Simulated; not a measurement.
## LaP (model cell, started as CsCl type): phonon inputs changed

Wanted: the effect of changed and faulty phonon settings on LaP (model cell, started as CsCl type).

Program: an electronic-structure code. Level of theory: DFT PBE, scalar-relativistic, plane waves, PAW. Results are calculated unless marked as measured.

Most raw output is cut from this account.

The structure was built from a prototype and need not be the compound's stable phase.

### 1. Set-up

It takes space group Pm-3m (No. 221, cubic). The conventional cell has a = 3.641 Å, b = 3.641 Å, c = 3.641 Å, α = 90.00°, β = 90.00°, γ = 90.00°. Nearest to La lie 8 P at 3.15 Å. P has 8 La at 3.15 Å nearest. Farther neighbours are not listed.

### 2. Linear response at the zone centre

The cell comes from relaxations at this level that are not shown. The zone centre comes first: it holds the modes that light can see, as far as symmetry allows. No field response is asked, since the mesh shows no gap.

File input.yaml:

```yaml
crystal:
  lattice:
    - [3.6414751386, 0.0, 0.0]
    - [0.0, 3.6414751386, 0.0]
    - [0.0, 0.0, 3.6414751386]
  atoms:
    - { symbol: La, position: [0.0, 0.0, 0.0] }
    - { symbol: P, position: [0.5, 0.5, 0.5] }
kpoints:
  mp_grid: { grid: [12, 12, 12] }
hamiltonian:
  xc: pbe
scf:
  occupations: { method: methfessel_paxton, width: 0.15 }
output:
  eigenvalues: true
phonons:
  method: dfpt
```

Launch:

```bash
$ dft run input.yaml --threads 4 --pin off --max-ram 7168MiB --backend cpu --events-out ev --progress --plain --runs-dir out
```

Run time: 8.6 s. Hardware: 4 threads of Arm Neoverse V2, shared host; peak memory 0.71 GiB; 31 s of CPU time.

This step gave:

| Quantity | Value |
| --- | --- |
| volume per atom | 24.14 Å³ |
| gap on the k-mesh | 0 eV |
| sum-rule residual before enforcement | 1.24e-4 eV/Å² |
| point group | m-3m |
| highest optical mode at the zone centre (no LO-TO term) | 88.77 cm⁻¹ |
| lowest optical zone-centre mode | 88.77 cm⁻¹ |

Patterns of degenerate modes are one choice out of their space. Modes at Γ, with each element's share of the kinetic energy:

```
mode  frequency (cm⁻¹)  symmetry  La %  P %
   1               0.0  acoustic    82   18
   2               0.0  acoustic    82   18
   3               0.0  acoustic    82   18
   4              88.8       T1u    18   82
   5              88.8       T1u    18   82
   6              88.8       T1u    18   82
```

Displacements in mode 4 (88.8 cm⁻¹), the largest set to 1:
```
La1  0.00  0.06 -0.22
P2   0.00 -0.28  1.00
```

Before it was imposed, the acoustic sum rule was missed by 1.2e-4 eV/Å². Small misses are needed for a sound result but don't prove that mesh and cutoff are converged. The lowest optical mode is real, 88.8 cm⁻¹.

### 3. Phonons on a q mesh

Stability and thermal properties need the whole zone. Linear response on a 4×4×4 q mesh gives force constants as far as a supercell of that size would.

Edit input.yaml of step 2 so:

```diff
@@ -18 +18,8 @@
   method: dfpt
+  qmesh: [4, 4, 4]
+  temperatures: { t_max: 1000, t_step: 50 }
+  qpath:
+    path:
+      - [[0.0, 0.0, 0.0], [0.0, 0.5, 0.0], [0.5, 0.5, 0.0], [0.0, 0.0, 0.0], [0.5, 0.5, 0.5], [0.0, 0.5, 0.0]]
+      - [[0.5, 0.5, 0.5], [0.5, 0.5, 0.0]]
+    npoints: 10
```

Elapsed: 4.2 min, on 4 threads; peak memory 1.8 GiB; 16 min of CPU time.

This step gave:

| Item | Value |
| --- | --- |
| sum-rule residual before enforcement | 1.17e-4 eV/Å² |
| lowest frequency on the path | -73.39 cm⁻¹ |
| highest frequency on the path or at a solved wavevector | 269.3 cm⁻¹ |
| lowest mode on the q mesh (acoustic modes at Γ apart) | -73.25 cm⁻¹ |

Frequencies (cm⁻¹) solved at each irreducible wavevector; negative means imaginary. Frequencies by wavevector, by row:

```
q in reciprocal lattice units  star  mode 1  mode 2  mode 3  mode 4  mode 5  mode 6
                        0 0 0     1       0       0       0    88.8    88.8    88.8
                     0 0 0.25     6   -47.5   -47.5    95.4   127.5   127.5   228.6
                     0 0 -0.5     3   -63.1   -63.1   133.4   149.4   149.4   269.3
                  0 0.25 0.25    12     -65    79.6      85   124.6   186.7   233.8
                  0 0.25 -0.5    12   -69.9    71.6   118.3   118.5   194.3   246.5
                  0 -0.5 -0.5     3   -73.2      73   107.9   107.9   218.9   218.9
               0.25 0.25 0.25     8    75.2    75.5    75.5   194.3   194.3   217.9
               0.25 0.25 -0.5    12    64.4      71   113.1   173.2   199.2   233.6
               0.25 -0.5 -0.5     6    64.8     105     105     173   215.1   215.1
               -0.5 -0.5 -0.5     1     106     106     106   218.1   218.1   218.1
```

Symmetry leaves 10 wavevectors to solve. The lowest mode among them, the acoustic zeros apart, lies at q = (0, -0.5, -0.5) and is imaginary, 73.2i cm⁻¹, so the energy falls along it.

### 4. Test: Anderson mixing at beta 1.5

The change under test: Anderson mixing at beta 1.5. Strong mixing can keep the SCF from settling. Against the base run the input also has no q mesh and a cap on SCF iterations.

input.yaml, the sections that differ from step 3:

```yaml
scf:
  occupations: { method: methfessel_paxton, width: 0.15 }
  max_iter: 80
  mixing: { algorithm: anderson, beta: 1.5, ndim: 1, preconditioner: none }
phonons:
  method: dfpt
# crystal, kpoints, hamiltonian, output: as in step 3
```

It took 0.01 s on 4 threads; peak memory 0.13 GiB.

The input was rejected at the start.

The program's message: “Error: invalid value for `scf.mixing.beta`: must be finite and in (0, 1]; got 1.5”

The fault put into the input: mixing far too strong.

### 5. Test: listed wavevectors

The change under test: listed wavevectors. Wavevectors can be solved one by one, with no interpolation.

input.yaml, the sections that differ from step 4:

```yaml
scf:
  occupations: { method: methfessel_paxton, width: 0.15 }
phonons:
  method: dfpt
  qpoints: [[0.5, 0, 0], [0.5, 0.5, 0], [0.25, 0, 0]]
# crystal, kpoints, hamiltonian, output: as in step 4
```

Wall time 60 s (4 threads); peak memory 1.2 GiB.

The run was cut off at the time limit after its SCF cycle had converged; no result of it is taken.

The program's message: “Warning: RAYON”

### 6. Test: Gaussian smearing 0.3 eV

The change under test: Gaussian smearing 0.3 eV. Smearing changes how the states near the Fermi level or the gap screen a displacement. Against the base run the input also has a 2×2×2 q mesh.

input.yaml, the sections that differ from step 5:

```yaml
scf:
  occupations: { method: gaussian, width: 0.3 }
phonons:
  method: dfpt
  qmesh: [2, 2, 2]
  temperatures: { t_max: 1000, t_step: 50 }
  qpath:
    path:
      - [[0.0, 0.0, 0.0], [0.0, 0.5, 0.0], [0.5, 0.5, 0.0], [0.0, 0.0, 0.0], [0.5, 0.5, 0.5], [0.0, 0.5, 0.0]]
      - [[0.5, 0.5, 0.5], [0.5, 0.5, 0.0]]
    npoints: 10
# crystal, kpoints, hamiltonian, output: as in step 5
```

Run time: 45 s. Hardware: 4 threads; peak memory 0.86 GiB.

Numbers from this step:

* sum-rule residual before enforcement: 1.78e-4 eV/Å²
* lowest frequency on the path: -75.11 cm⁻¹
* highest frequency on the path or at a solved wavevector: 266 cm⁻¹
* highest optical mode at the zone centre (no LO-TO term): 112.4 cm⁻¹
* lowest optical zone-centre mode: 112.4 cm⁻¹
* lowest mode on the q mesh (acoustic modes at Γ apart): -75.11 cm⁻¹

Frequencies (cm⁻¹) solved at each irreducible wavevector; negative means imaginary. Frequencies by wavevector, by row:

```
q in reciprocal lattice units  star  mode 1  mode 2  mode 3  mode 4  mode 5  mode 6
                        0 0 0     1       0       0       0   112.4   112.4   112.4
                     0 0 -0.5     3   -59.8   -59.8   125.3   154.3   154.3     266
                  0 -0.5 -0.5     3   -75.1    77.7   108.3   108.3     214     214
               -0.5 -0.5 -0.5     1   104.2   104.2   104.2   215.9   215.9   215.9
```

Patterns of degenerate modes are one choice out of their space. The modes at Γ (shares of kinetic energy by element, %):

```
mode  frequency (cm⁻¹)  symmetry  La %  P %
   1               0.0  acoustic    82   18
   2               0.0  acoustic    82   18
   3               0.0  acoustic    82   18
   4             112.4       T1u    18   82
   5             112.4       T1u    18   82
   6             112.4       T1u    18   82
```

With Gaussian smearing 0.3 eV the modes at Γ move by up to 23.7 cm⁻¹.

### 7. Summary of results

```yaml
highest_optical_mode_at_the_zone_centre_no_lo_to_term_base: 88.8 cm⁻¹
lowest_optical_zone_centre_mode_base: 88.8 cm⁻¹
highest_optical_mode_at_the_zone_centre_no_lo_to_term_gaussian_smearing_0p3_ev: 112 cm⁻¹
lowest_optical_zone_centre_mode_gaussian_smearing_0p3_ev: 112 cm⁻¹
```

**Reading.** With Anderson mixing at beta 1.5 the run was refused at the start: mixing far too strong. With listed wavevectors the run was stopped at its time limit after 60 s, which says nothing on the setting. With Gaussian smearing 0.3 eV the modes at Γ move by up to 23.7 cm⁻¹. The base run itself has imaginary modes: it ran to its end, but the structure is not a minimum. With no gap, or one that is small against the smearing, the frequencies hang on the k mesh and the smearing, most of all near Kohn anomalies. A semilocal functional can close a gap that the real compound would have, so the metallic treatment may be an artefact of the level. Spin-orbit coupling is left out, which can matter for the heavy elements here. A phonon run warned that its eigensolver left some bands unconverged in a pass. The starting cell was built on a prototype and not taken from a measurement, so the phase need not exist. These are harmonic frequencies at zero temperature: anharmonic shifts, linewidths and thermal expansion are left out.

[Logs are printed without paths, hosts, clocks, repeated set-up lines and the standing remarks that a program may print on its own settings, such as how far it seeks lower states.]

[Hosts, paths, dates, database ids (printed as entryN), source tags and the programs' standing remarks are cut or masked in the printed files.]
